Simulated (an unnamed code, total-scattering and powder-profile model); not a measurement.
## Local structure from G(r)

The sample is crystalline Sn2B3Rh. Simulated PDF in the usual small-box form: Gaussian pair peaks weighted by bi bj/⟨b⟩² (atomic numbers for X-rays), the baseline −4πρ₀r, resolution damping and a Fourier cut at Qmax. Settings: neutron weights (absorption by B left out), Uiso Sn 0.0071, Rh 0.0092, B 0.0169 Å², Qmax 30 Å⁻¹, Qdamp 0.01 Å⁻¹, Qbroad 0.02 Å⁻¹, δ₂ 2 Å², r up to 15.0 Å.

r in Å, G in Å⁻²: 0.90 -0.8, 1.00 -0.9, 1.10 -1.0, 1.20 -1.1, 1.30 -1.2, 1.40 -1.3, 1.50 -1.4, 1.60 -1.5, 1.70 -1.5, 1.80 -1.6, 1.90 -1.7, 2.00 -1.5, 2.10 -0.6, 2.20 0.9, 2.30 2.0, 2.40 2.0, 2.50 1.1, 2.60 0.1, 2.70 0.0, 2.80 0.2, 2.90 0.9, 3.00 2.8, 3.10 4.4, 3.20 2.9, 3.30 -0.2, 3.40 -1.5, 3.50 -1.5, 3.60 -1.7, 3.70 -2.2, 3.80 -2.8, 3.90 -3.3, 4.00 -3.5, 4.10 -3.2, 4.20 -2.0, 4.30 0.7, 4.40 4.0, 4.50 5.5, 4.60 4.1, 4.70 1.7, 4.80 1.0, 4.90 0.6, 5.00 -0.6, 5.10 -1.6, 5.20 -1.3, 5.30 0.0, 5.40 1.2, 5.50 0.6, 5.60 -0.9, 5.70 -1.9, 5.80 -1.8, 5.90 -1.3, 6.00 -0.8, 6.10 -0.4, 6.20 0.1, 6.30 0.4, 6.40 0.5, 6.50 0.2, 6.60 -0.6, 6.70 -1.1, 6.80 -0.8, 6.90 0.5, 7.00 2.4, 7.10 3.8, 7.20 4.4, 7.30 3.6, 7.40 1.6, 7.50 -0.6, 7.60 -2.3, 7.70 -3.5, 7.80 -4.3, 7.90 -4.4, 8.00 -3.7, 8.10 -1.9, 8.20 0.5, 8.30 1.6, 8.40 0.2, 8.50 -1.3, 8.60 -0.7, 8.70 1.8, 8.80 4.7, 8.90 5.6, 9.00 3.8, 9.10 1.0, 9.20 -1.2, 9.30 -2.1, 9.40 -1.9, 9.50 -1.6, 9.60 -0.8, 9.70 0.5, 9.80 1.5, 9.90 1.2, 10.00 0.0, 10.10 -1.7, 10.20 -3.1, 10.30 -3.1, 10.40 -1.8, 10.50 -0.1, 10.60 0.5, 10.70 0.1, 10.80 0.0, 10.90 0.3, 11.00 1.1, 11.10 2.4, 11.20 3.3, 11.30 2.7, 11.40 0.8, 11.50 -1.0, 11.60 -1.0, 11.70 0.6, 11.80 1.4

Q: Which pairs make the first peaks, at what distances and how many?

| maximum (Å) | G (Å⁻²) | heaviest pairs near it |
| --- | --- | --- |
| 2.35 | 2.2 | Sn–B 2.431 Å, 3 per Sn on average; Rh–B 2.259 Å, 6 per Rh on average |
| 3.11 | 4.4 | Sn–B 3.052 Å, 6 per Sn on average; Sn–Rh 3.143 Å, 3 per Sn on average; Sn–Sn 3.169 Å, 3 per Sn on average |

Weights bi bj/⟨b⟩² an atom pair: Sn–Sn 1.19, Sn–Rh 1.12, Sn–B 1.01, Rh–Rh 1.06, Rh–B 0.96, B–B 0.86.

Further pairs under 3.3 Å, not among the heaviest above: B–B 2.715 Å, 4 per B; Sn–Sn 2.788 Å, 1 per Sn.

Some elements scatter nearly alike (Sn and Rh; Sn and B; Rh and B), so their split among the neighbours comes from the model, not from G(r).

Below the shortest distance G follows −4πρ₀r with ρ₀ = 0.0723 Å⁻³, a slope of -0.908 Å⁻³. The cut at Qmax adds ripples of period 2π/Qmax = 0.21 Å.

The structure:

Space group R-3m (no. 166), a = 5.4293 Å, c = 9.7580 Å.

| site | atom | x | y | z |
| --- | --- | --- | --- | --- |
| 6c | Sn | 1/3 | 2/3 | 0.0238 |
| 3a | Rh | 0 | 0 | 0 |
| 9d | B | 1/6 | 1/3 | 5/6 |

A made-up structure: cell and coordinates come from a PBEsol relaxation of a made-up starting structure.

Measured cost: 18 s on 4 threads of Arm Neoverse V2, shared host (unnamed code, cell relaxation, PBEsol, Sn2B3Rh, 6 atoms, k-mesh 7×7×7, cutoff 420 eV).

[A formula made up here can match a known compound.]
